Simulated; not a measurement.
Entries from a set of simulations; values are calculated unless marked as measured.

```
! title: Phonons of TaTi2 in the C11b ordering
! method: DFT PBE, scalar-relativistic, plane waves, PAW
! program: unnamed code
! settings of one run: cutoff 420 eV, 8×8×8 k-mesh, Methfessel-Paxton occupations, smearing width 0.2 eV, 2×2×2 q-mesh
! cost: 6 runs, 3.8 min in all on 4 threads of Intel Xeon Platinum 8259CL at 2.50GHz (Skylake/Cascade Lake), shared host (the runs of this entry)
! notes: The structure was built from a prototype and need not be the compound’s stable phase. The program’s warnings: vibrations at or below zero. No spin–orbit coupling, which matters for Ta. The structure is a hand-built model. The structure was built by hand as an ordered model, and its stability against other phases was not tested.
! phonon run of the rows without a label of their own: PBE, q 2×2×2, k 8×8×8
! softest mode on the q mesh: -58.4 cm⁻¹ at q = (0, 0.5, 0.5)
! highest frequency, solved or plainly interpolated: 218 cm⁻¹
CELL_PARAMETERS angstrom
3.36991 0.00000 0.00000
0.00000 3.36991 0.00000
1.68495 1.68495 4.63978
ATOMIC_POSITIONS crystal
Ta 0.00000 0.00000 0.00000
Ti 0.66123 0.66123 0.67753
Ti 0.33877 0.33877 0.32247
```

[Logs are printed without paths, hosts, clocks, repeated set-up lines and the standing remarks that a program may print on its own settings, such as how far it seeks lower states.]

[Hosts, paths, dates, database ids (printed as entryN), source tags and the programs' standing remarks are cut or masked in the printed files.]
